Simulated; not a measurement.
# Scatterers in a linear Mg-H chain

Aim: how strongly do single defects scatter electrons in this chain?

Program: an electronic-structure code. Level of theory: DFT PBE, plane waves, PAW; relaxation of a chain's period, in the first sound run; inputs show where later runs differ. Results are calculated unless marked as measured.

### 1. Set-up

The cell holds 2 atoms: 1 Mg and 1 H. Cell: a = 7.500 Å, b = 7.500 Å, c = 3.337 Å, α = 90.0°, β = 90.0°, γ = 90.0°. Vacuum lies along a and b. The structure's axis is c.

### 2. The relaxed wire

Band widths follow the bond lengths, so the chain is relaxed first. The atoms and the third cell vector are free; the box across stays fixed as vacuum. Moments are seeded so that a magnetic state can form if it lies lower. A Fermi-Dirac smearing is set since the result may be a metal. The pressure printed is a third of the stress's trace over the whole box, vacuum included; only the stress along the axis is relaxed.

File input.yaml:

```yaml
crystal:
  lattice:
    - [7.5, 0.0, 0.0]
    - [0.0, 7.5, 0.0]
    - [0.0, 0.0, 3.3368]
  atoms:
    - { symbol: Mg, position: [0.5, 0.5, 0.0], spin: 0.5 }
    - { symbol: H, position: [0.5, 0.5, 0.5] }
magnetization:
  spin_polarized: true
kpoints:
  mp_grid: { grid: [1, 1, 24] }
scf:
  occupations: { method: fermi_dirac, width: 0.05 }
hamiltonian:
  xc: pbe
relax:
  cell: { fix: [a, b, alpha, beta, gamma] }
  max_steps: 60
```

Command:

```bash
$ dft run input.yaml --threads 4 --pin off --max-ram 8192MiB --backend cpu --events-out ev --progress --plain --runs-dir out
```

Numbers of over 12 decimals in the logs are rounded to 6 here.

What it wrote:

```text
Engine: dft, x86_64-unknown-linux-gnu
Pseudopotentials: kind: paw
Pseudopotential: Mg, paw, valence charge 10, recommended cutoff 420 eV (normal), Mg.paw
Pseudopotential: H, paw, valence charge 1, recommended cutoff 420 eV (normal), H.paw
Functional definition: PBE
  parameter kappa = 0.804
  parameter beta = 0.066725
  exchange = pbe_x(kappa = kappa, mu = beta*pi^2/3)
  correlation = pbe_c(beta = beta)
Crystal: 2 atoms, lattice volume = 187.695 Å³
Basis set: ecut = 420 eV, 3691 PW (Γ), exchange–correlation on 108×108×48 points (8 copies of the dense FFT grid, shifted against one another)
Bands: 10, of which v1, the nominal top of the filled ones, is band 6 counted from 1 (5 counted from 0)
Symmetry: 16 space group operations
Space group: P4/mmm (ITA 123), of the structure as read, at distance tolerance 5.7e-5 Å
Magnetic group: BNS 123.339 (UNI 999), of the structure as read, at distance tolerance 5.7e-5 Å
k-points: 13 of 24
Non-local potential: Mg, projectors of the file, l = 0: 3, l = 1: 2, l = 2: 1
Non-local potential: H, projectors of the file, l = 0: 2, l = 1: 1
PAW form: soft (Blöchl's): semilocal exchange-correlation on the pseudo side does not see the compensation charge
PAW one-centre angular grid: Mg, 110 points (default); XC on 64 Gauss nodes
PAW one-centre angular grid: H, 110 points (default); XC on 64 Gauss nodes
Initial density: superposition of atomic densities (neutral atoms: chi_scale 0, normalization atom)
Starting moments: Σ|m| = 0.5 μB on 1 of 2 sites
Initial wavefunctions: pseudopotential atomic-orbital guess
Functional: x = pbe(κ = 0.804, μ = 0.219515), c = pbe(β = 0.066725)
SCF iter   1: F=—  HF=-1938.132341 eV  |F-HF|=—  |Δ(HF+E_count)|=         —  Δρ=2.32e-2 (↑2.32e-2 ↓2.27e-2)  dr2=2.17e0  dr2_m=5.04e-1  M=0.131 μB ∫|m|=0.131 μB  β_m=0.30  ethr=3.10e-3  ⟨swp⟩=5.9  Hψ=1830  notcnv=0
preconditioner: auto → LDOS  [metal: Δε(μ)=0.028 eV  Ē_g=2.594 eV  σ=0.050 eV  W_gap=0.14  n_scr=12 (ndim 8)  ℏωp=2.7 eV  f_vac=0.601  D(μ)=2.59/eV (n_scr^D=8)]
spin=Collinear: LDOS preconditioning applied to the charge; magnetization (m = ρ↑ − ρ↓) channel mixes plain (no charge-response kernel on spin).
SCF iter   2: F=—  HF=-1937.872174 eV  |F-HF|=—  |Δ(HF+E_count)|=   2.60e-1  Δρ=1.74e-2 (↑1.74e-2 ↓1.69e-2)  dr2=1.43e0  dr2_m=2.52e-1  M=0.141 μB ∫|m|=0.141 μB  β_m=0.30  ethr=3.10e-3  ⟨swp⟩=2.0  Hψ=551  notcnv=0
SCF iter   3: F=—  HF=-1937.180312 eV  |F-HF|=—  |Δ(HF+E_count)|=   6.92e-1  Δρ=9.65e-3 (↑9.65e-3 ↓9.42e-3)  dr2=7.72e-2  dr2_m=1.26e-1  M=0.185 μB ∫|m|=0.185 μB  β_m=0.30  ethr=3.10e-3  ⟨swp⟩=3.2  Hψ=494  notcnv=0
SCF iter   4: F=—  HF=-1937.299452 eV  |F-HF|=—  |Δ(HF+E_count)|=   1.19e-1  Δρ=6.60e-3 (↑6.60e-3 ↓6.57e-3)  dr2=4.73e-2  dr2_m=6.29e-2  M=0.200 μB ∫|m|=0.200 μB  β_m=0.30  ethr=7.02e-4  ⟨swp⟩=2.3  Hψ=458  notcnv=0
SCF iter   5: F=—  HF=-1937.352553 eV  |F-HF|=—  |Δ(HF+E_count)|=   5.31e-2  Δρ=4.47e-3 (↑4.16e-3 ↓4.47e-3)  dr2=3.90e-3  dr2_m=3.15e-2  M=0.218 μB ∫|m|=0.218 μB  β_m=0.30  ethr=4.30e-4  ⟨swp⟩=2.8  Hψ=442  notcnv=0
SCF iter   6: F=—  HF=-1937.362308 eV  |F-HF|=—  |Δ(HF+E_count)|=   9.75e-3  Δρ=3.04e-3 (↑3.04e-3 ↓3.03e-3)  dr2=2.20e-3  dr2_m=1.57e-2  M=0.243 μB ∫|m|=0.243 μB  β_m=0.30  ethr=3.54e-5  ⟨swp⟩=2.2  Hψ=406  notcnv=0
SCF iter   7: F=—  HF=-1937.367732 eV  |F-HF|=—  |Δ(HF+E_count)|=   5.42e-3  Δρ=2.27e-3 (↑2.27e-3 ↓2.02e-3)  dr2=5.75e-4  dr2_m=7.90e-3  M=0.273 μB ∫|m|=0.273 μB  β_m=0.30  ethr=2.00e-5  ⟨swp⟩=2.0  Hψ=416  notcnv=0
SCF iter   8: F=—  HF=-1937.370663 eV  |F-HF|=—  |Δ(HF+E_count)|=   2.93e-3  Δρ=1.56e-3 (↑1.50e-3 ↓1.56e-3)  dr2=1.74e-4  dr2_m=4.02e-3  M=0.303 μB ∫|m|=0.303 μB  β_m=1.00  ethr=5.23e-6  ⟨swp⟩=2.1  Hψ=464  notcnv=0
SCF iter   9: F=—  HF=-1937.374254 eV  |F-HF|=—  |Δ(HF+E_count)|=   3.59e-3  Δρ=3.95e-4 (↑3.69e-4 ↓3.95e-4)  dr2=1.17e-4  dr2_m=2.31e-4  M=0.383 μB ∫|m|=0.383 μB  β_m=1.00  ethr=1.59e-6  ⟨swp⟩=2.0  Hψ=522  notcnv=0
SCF iter  10: F=—  HF=-1937.378007 eV  |F-HF|=—  |Δ(HF+E_count)|=   3.75e-3  Δρ=2.79e-4 (↑2.19e-4 ↓2.79e-4)  dr2=1.96e-4  dr2_m=8.41e-5  M=0.427 μB ∫|m|=0.427 μB  β_m=1.00  ethr=1.07e-6  ⟨swp⟩=3.2  Hψ=549  notcnv=0
SCF iter  11: F=—  HF=-1937.379249 eV  |F-HF|=—  |Δ(HF+E_count)|=   1.24e-3  Δρ=2.41e-4 (↑1.82e-4 ↓2.41e-4)  dr2=4.13e-4  dr2_m=3.48e-5  M=0.453 μB ∫|m|=0.453 μB  β_m=1.00  ethr=1.07e-6  ⟨swp⟩=2.1  Hψ=396  notcnv=0
SCF iter  12: F=—  HF=-1937.379947 eV  |F-HF|=—  |Δ(HF+E_count)|=   6.99e-4  Δρ=1.98e-4 (↑1.39e-4 ↓1.98e-4)  dr2=3.28e-4  dr2_m=2.13e-5  M=0.474 μB ∫|m|=0.474 μB  β_m=0.30  ethr=1.07e-6  ⟨swp⟩=2.5  Hψ=444  notcnv=0
Mixer restart at iter 12: flushing history
spin-set hold released at iteration 12 (site moments contracting): the magnetisation degrees of freedom join the quasi-Newton model from the next iteration; the mixer history was flushed
SCF iter  13: F=—  HF=-1937.380088 eV  |F-HF|=—  |Δ(HF+E_count)|=   1.40e-4  Δρ=1.73e-4 (↑1.16e-4 ↓1.73e-4)  dr2=2.38e-4  dr2_m=1.73e-5  M=0.478 μB ∫|m|=0.478 μB  β_m=0.64  ethr=1.07e-6  ⟨swp⟩=1.5  Hψ=285  notcnv=0
SCF iter  14: F=—  HF=-1937.380454 eV  |F-HF|=—  |Δ(HF+E_count)|=   3.67e-4  Δρ=1.00e-4 (↑5.18e-5 ↓1.00e-4)  dr2=5.18e-5  dr2_m=7.62e-6  M=0.502 μB ∫|m|=0.502 μB  β_m=0.82  ethr=1.07e-6  ⟨swp⟩=2.5  Hψ=448  notcnv=0
SCF iter  15: F=—  HF=-1937.380691 eV  |F-HF|=—  |Δ(HF+E_count)|=   2.37e-4  Δρ=4.54e-5 (↑3.32e-5 ↓4.54e-5)  dr2=6.30e-6  dr2_m=2.10e-6  M=0.533 μB ∫|m|=0.533 μB  β_m=0.86  ethr=4.71e-7  ⟨swp⟩=2.3  Hψ=450  notcnv=0
SCF iter  16: F=—  HF=-1937.380728 eV  |F-HF|=—  |Δ(HF+E_count)|=   3.65e-5  Δρ=1.30e-5 (↑1.30e-5 ↓1.22e-5)  dr2=8.72e-7  dr2_m=1.48e-7  M=0.547 μB ∫|m|=0.547 μB  β_m=0.92  ethr=5.72e-8  ⟨swp⟩=2.8  Hψ=476  notcnv=0
SCF iter  17: F=—  HF=-1937.380730 eV  |F-HF|=—  |Δ(HF+E_count)|=   2.39e-6  Δρ=4.86e-6 (↑4.86e-6 ↓3.60e-6)  dr2=1.64e-7  dr2_m=7.75e-9  M=0.549 μB ∫|m|=0.549 μB  β_m=0.96  ethr=7.93e-9  ⟨swp⟩=2.0  Hψ=419  notcnv=0
SCF iter  18: F=—  HF=-1937.380730 eV  |F-HF|=—  |Δ(HF+E_count)|=   5.04e-7  Δρ=7.23e-7 (↑6.73e-7 ↓7.23e-7)  dr2=6.07e-9  dr2_m=4.62e-10  M=0.548 μB ∫|m|=0.548 μB  β_m=0.98  ethr=9.09e-10  ⟨swp⟩=4.2  Hψ=720  notcnv=0
SCF iter  19: F=—  HF=-1937.380730 eV  |F-HF|=—  |Δ(HF+E_count)|=  7.28e-12  Δρ=4.12e-7 (↑4.12e-7 ↓4.08e-7)  dr2=2.31e-10  dr2_m=2.52e-10  M=0.549 μB ∫|m|=0.549 μB  β_m=0.99  ethr=5.52e-11  ⟨swp⟩=3.8  Hψ=625  notcnv=0
SCF iter  20: F=—  HF=-1937.380730 eV  |F-HF|=—  |Δ(HF+E_count)|=   5.84e-9  Δρ=1.59e-7 (↑1.45e-7 ↓1.59e-7)  dr2=2.17e-11  dr2_m=3.67e-11  M=0.548 μB ∫|m|=0.548 μB  β_m=0.99  ethr=2.10e-12  ⟨swp⟩=3.0  Hψ=553  notcnv=0
[...]
relax step   7: F+E_penalty+E_count = -1938.00980255 eV  Δ(F+E_penalty+E_count) = -7.923e-3 eV  max|allowed force component| = 2.978e-29 eV/Å  Δτ_max = 0.0000 Å  P = -0.079 GPa  Ω = 225.170 Å³  fix = [a, b, alpha, beta, gamma]  reactions: a -0.179, b -0.179 GPa  stress off target by 1.22e-1 GPa on what of the cell is left free  SCF on the basis re-selected at this cell (its energy is not comparable with the rows above)  (10 SCF iters)
[...]
relax step   8: F+E_penalty+E_count = -1938.01020882 eV  Δ(F+E_penalty+E_count) = -4.063e-4 eV  max|allowed force component| = 3.057e-29 eV/Å  Δτ_max = 0.0000 Å  P = -0.114 GPa  Ω = 226.272 Å³  energy of the carried Pulay correction = -5.169e-5 eV  fix = [a, b, alpha, beta, gamma]  reactions: a -0.177, b -0.177 GPa  (6 SCF iters, dr2 threshold 3.72e-8 eV, accepted)
iter 1 solved again at ethr=2.12e-6 eV; its pass at ethr=3.10e-3 eV (dr2=2.34e-4 eV) is discarded
SCF iter   1: F=—  HF=-1938.009894 eV  |F-HF|=—  |Δ(HF+E_count)|=         —  Δρ=1.06e-5 (↑1.06e-5 ↓1.06e-5)  dr2=7.83e-7  dr2_m=9.18e-12  M=-0.000 μB ∫|m|=0.000 μB  β_m=0.30  ethr=2.12e-6  ⟨swp⟩=2.3  Hψ=2518  notcnv=0
eigensolver tolerance schedule: the retry pair's looser diagonalisation over-reported the residual by 297.45 of it (diagonalisation noise at 0.26 of the residual, at the tolerance the schedule requests for it); recorded, not acted on — ethr = c·dr2/N_el stays at c = 1.0e-1
preconditioner: auto → none  [metal: Δε(μ)=0.300 eV  Ē_g=5.716 eV  σ=0.050 eV  W_gap=0.50  n_scr=10 (ndim 8)  ℏωp=4.3 eV  f_vac=0.647  D(μ)=0.86/eV (n_scr^D=0)]
SCF iter   2: F=—  HF=-1938.009992 eV  |F-HF|=—  |Δ(HF+E_count)|=   9.82e-5  Δρ=7.23e-6 (↑7.23e-6 ↓7.23e-6)  dr2=6.85e-8  dr2_m=5.25e-12  M=-0.000 μB ∫|m|=0.000 μB  β_m=0.35  ethr=7.11e-9  ⟨swp⟩=2.6  Hψ=428  notcnv=0
SCF iter   3: F=—  HF=-1938.010093 eV  |F-HF|=—  |Δ(HF+E_count)|=   1.00e-4  Δρ=4.15e-6 (↑4.15e-6 ↓4.14e-6)  dr2=6.58e-8  dr2_m=2.09e-12  M=-0.000 μB ∫|m|=0.000 μB  β_m=0.56  ethr=6.23e-10  ⟨swp⟩=2.8  Hψ=428  notcnv=0
SCF iter   4: F=—  HF=-1938.010170 eV  |F-HF|=—  |Δ(HF+E_count)|=   7.76e-5  Δρ=2.13e-6 (↑2.13e-6 ↓2.12e-6)  dr2=1.05e-7  dr2_m=7.74e-13  M=-0.000 μB ∫|m|=0.000 μB  β_m=0.78  ethr=5.99e-10  ⟨swp⟩=2.8  Hψ=442  notcnv=0
SCF iter   5: F=—  HF=-1938.010205 eV  |F-HF|=—  |Δ(HF+E_count)|=   3.49e-5  Δρ=7.58e-7 (↑7.58e-7 ↓7.46e-7)  dr2=3.18e-8  dr2_m=1.85e-13  M=-0.000 μB ∫|m|=0.000 μB  β_m=0.89  ethr=5.99e-10  ⟨swp⟩=2.5  Hψ=410  notcnv=0
SCF iter   6: F=—  HF=-1938.010208 eV  |F-HF|=—  |Δ(HF+E_count)|=   2.47e-6  Δρ=2.02e-7 (↑2.02e-7 ↓1.97e-7)  dr2=2.63e-9  dr2_m=2.44e-14  M=-0.000 μB ∫|m|=0.000 μB  β_m=0.86  ethr=2.89e-10  ⟨swp⟩=2.2  Hψ=308  notcnv=0
SCF iter   7: F=—  HF=-1938.010208 eV  |F-HF|=—  |Δ(HF+E_count)|=   3.12e-8  Δρ=7.34e-8 (↑7.34e-8 ↓7.05e-8)  dr2=2.58e-10  dr2_m=8.52e-15  M=-0.000 μB ∫|m|=0.000 μB  β_m=0.93  ethr=2.39e-11  ⟨swp⟩=2.0  Hψ=304  notcnv=0
SCF iter   8: F=—  HF=-1938.010270 eV  |F-HF|=—  |Δ(HF+E_count)|=   6.22e-5  Δρ=2.96e-7 (↑2.95e-7 ↓2.96e-7)  dr2=4.57e-9  dr2_m=2.62e-15  M=-0.000 μB ∫|m|=0.000 μB  β_m=0.93  ethr=2.34e-12  ⟨swp⟩=3.8  Hψ=483  notcnv=0
SCF iter   9: F=—  HF=-1938.010270 eV  |F-HF|=—  |Δ(HF+E_count)|=   1.02e-9  Δρ=2.57e-7 (↑2.56e-7 ↓2.57e-7)  dr2=3.34e-9  dr2_m=2.07e-15  M=-0.000 μB ∫|m|=0.000 μB  β_m=0.94  ethr=2.34e-12  ⟨swp⟩=2.0  Hψ=302  notcnv=0
SCF iter  10: F=—  HF=-1938.010270 eV  |F-HF|=—  |Δ(HF+E_count)|=  2.72e-10  Δρ=1.34e-7 (↑1.32e-7 ↓1.34e-7)  dr2=7.41e-10  dr2_m=4.42e-15  M=-0.000 μB ∫|m|=0.000 μB  β_m=0.97  ethr=2.34e-12  ⟨swp⟩=2.2  Hψ=316  notcnv=0
SCF iter  11: F=—  HF=-1938.010270 eV  |F-HF|=—  |Δ(HF+E_count)|=  7.97e-10  Δρ=1.08e-7 (↑1.08e-7 ↓1.08e-7)  dr2=6.27e-10  dr2_m=1.02e-15  M=-0.000 μB ∫|m|=0.000 μB  β_m=0.99  ethr=2.34e-12  ⟨swp⟩=2.0  Hψ=300  notcnv=0
SCF iter  12: F=—  HF=-1938.010270 eV  |F-HF|=—  |Δ(HF+E_count)|=  7.66e-11  Δρ=4.29e-8 (↑4.25e-8 ↓4.29e-8)  dr2=9.57e-11  dr2_m=5.11e-16  M=-0.000 μB ∫|m|=0.000 μB  β_m=0.77  ethr=2.34e-12  ⟨swp⟩=2.0  Hψ=304  notcnv=0
SCF iter  13: F=-1938.010270 eV  HF=-1938.010270 eV  |F-HF|=1.82e-12  |Δ(HF+E_count)|=  1.27e-11  Δρ=1.42e-8 (↑1.42e-8 ↓1.41e-8)  dr2=2.00e-12  dr2_m=6.24e-17  M=-0.000 μB ∫|m|=0.000 μB  ethr=1.00e-12  ⟨swp⟩=3.9  Hψ=990  notcnv=0
the starting moments were not kept: the SCF closed with an absolute magnetisation of 4.3e-9 μB, where they sum to 0.5 μB in size (1 site). That is at most 0.1 of that sum. Measured as dr2_m measures the in/out step, that magnetisation stands 1.5e-18 eV from none, at or under the dr2_threshold of 2.0e-11 eV: it is no larger than a step whose dr2_m would equal this threshold.
SCF 9 converged in 13 iterations: F = -1938.010270 eV  dr2 = 2.00e-12
relax step   9: F+E_penalty+E_count = -1938.01026992 eV  Δ(F+E_penalty+E_count) = -6.110e-5 eV  max|allowed force component| = 4.418e-29 eV/Å  Δτ_max = 0.0000 Å  P = -0.114 GPa  Ω = 226.272 Å³  fix = [a, b, alpha, beta, gamma]  reactions: a -0.177, b -0.177 GPa  stress off target by 1.21e-2 GPa on what of the cell is left free  SCF on the basis re-selected at this cell (its energy is not comparable with the rows above)  (13 SCF iters)
basis re-selected at this cell: Δ(F+E_penalty+E_count) = -6.110e-5 eV, ΔP = -0.000 GPa vs the last step (what re-selecting the basis moved, of the pressure what is left beyond the Pulay correction that the steps carried, after the strain that the cell walked since its last selection, with what the two solves' SCF thresholds leave and, on support functions, any second-order correction that the steps lacked; it is no m [...]
SCF converged after 13 iterations
Magnetization: -0.0000 μB (5.5000 up, 5.5000 down)
Absolute magnetization: 0.0000 μB (∫|ρ↑−ρ↓|, with the PAW one-centre terms)
Spin contamination: 0.0000 ħ² per cell (⟨S²⟩ above its minimum at these occupations)
Per-site moments (μB) at R_I (Å): [(-3.0159169247448637e-10, 0.829663), (-6.915765351023981e-10, 0.829663)]
Free energy (F): -1938.010270 eV
Harris-Foulkes:  -1938.010270 eV  (|F-HF|=1.82e-12)
Internal energy: -1938.004122 eV  (E = F + TS)
E sigma→0 (E₀):  -1938.007196 eV
Entropy (-TS):   -0.006148 eV (-3.074 meV/atom)
Fermi energy:    -1.368038 eV
--- Per-component energies (eV) ---
  E_band       = -443.527508
  E_kinetic    = 86.040915
  E_local      = -2537.069357  (includes V_loc(G=0)·N_el)
  E_nonlocal   = 98.298855
  E_hartree    = 992.630022
  E_xc         = -35.243910
  E_vxc        = -45.321096  (∫ρ·V_xc dr)
  E_paw        = -293.890740  (= ΣΔE_a)
  E_vpaw       = -30.735687  (= ΣTr[D̂ρ^β])
  E_aug_tail   = -0.001097  (compensation charges beyond the density's cutoff)
  E_ewald      = -248.768811
  E_smearing   = -0.006148  (= −TS)
  E_closure    = 0.000000  (closes the sum)
  Σ components = -1938.010270   (vs F -1938.010270, Δ=0.00e0)
--- Forces (eV/Å), atoms counted from 1 ---
  atom   1  Mg     0.00000000     0.00000000     0.00000000
  atom   2  H      0.00000000     0.00000000     0.00000000
  max |Σ_I F_I| component: 8.84e-29 eV/Å
--- Stress (GPa, compression-positive) ---
       -0.177496       0.000000       0.000000
        0.000000      -0.177496       0.000000
        0.000000       0.000000       0.012097
  P = ⅓ Tr σ = -0.1143 GPa (-1.143 kbar)
--- Relaxed structure (7 steps of the walk, 7 accepted, 2 SCFs on fresh bases) ---
  F+E_penalty+E_count = -1938.01026992 eV   max|allowed force component| = 4.418e-29 eV/Å   (the final SCF, on the basis selected at the relaxed cell)
  cell:  # Å, volume = 226.2718 Å³
    - [7.5, 0.0, 0.0]
    - [0.0, 7.5, 0.0]
    - [0.0, 0.0, 4.022610]
  atoms:
    - { symbol: Mg, position: [0.5, 0.5, 0.0] }
    - { symbol: H, position: [0.5, 0.5, 0.5] }
```

It took 4.1 s on 4 threads of AMD EPYC 9R45, shared host; peak memory 0.5 GiB.

The steps of the relaxation:

| step | energy less that of the first step (eV) | largest force component (eV/Å) | pressure (GPa) | volume (Å³) |
| --- | --- | --- | --- | --- |
| 1 | 0.0000 | 0.0000 | 1.64 | 187.69 |
| 2 | -0.2682 | 0.0000 | 1.32 | 196.73 |
| 3 | -0.4696 | 0.0000 | 0.76 | 205.88 |
| 4 | -0.5816 | 0.0000 | 0.29 | 215.03 |
| 5 | -0.6195 | 0.0000 | -0.04 | 223.23 |
| 6 | -0.6211 | 0.0000 | -0.11 | 225.17 |
| 7* | -0.6291 | 0.0000 | -0.08 | 225.17 |
| 8 | -0.6295 | 0.0000 | -0.11 | 226.27 |
| 9* | -0.6295 | 0.0000 | -0.11 | 226.27 |

Relaxation steps marked * repeat the geometry before them on a plane-wave basis chosen anew for their cell, so energy and pressure can jump there.

The run keeps the 16 symmetry operations that it works with, so distortions that break them were not tested.

| cell as run | before | after | change |
| --- | --- | --- | --- |
| c (Å) | 3.337 | 4.023 | +20.6 % |

Final coordinates:

```cif
data_structure
_symmetry_space_group_name_H-M 'P 1'
_symmetry_Int_Tables_number 1
_cell_length_a 7.5000
_cell_length_b 7.5000
_cell_length_c 4.0226
_cell_angle_alpha 90.000
_cell_angle_beta 90.000
_cell_angle_gamma 90.000
_cell_volume 226.27
loop_
_atom_site_label
_atom_site_type_symbol
_atom_site_fract_x
_atom_site_fract_y
_atom_site_fract_z
_atom_site_occupancy
Mg1 Mg 0.50000 0.50000 0.00000 1
H2 H 0.50000 0.50000 0.50000 1
```

Numbers from this step:

```
energy at zero smearing    : -1938.0072 eV
cell length along the wire : 4.023 Å
```

The cell's length comes to 4.023 Å with no moment. That is +21 % against the start, more than a small adjustment.

The cell grew by 20.6 % in its periodic edges.

(Continued in part 2 of 4.)

[Logs are printed without paths, hosts, clocks, repeated set-up lines and the standing remarks that a program may print on its own settings, such as how far it seeks lower states.]

[Hosts, paths, dates, database ids (printed as entryN), source tags and the programs' standing remarks are cut or masked in the printed files.]
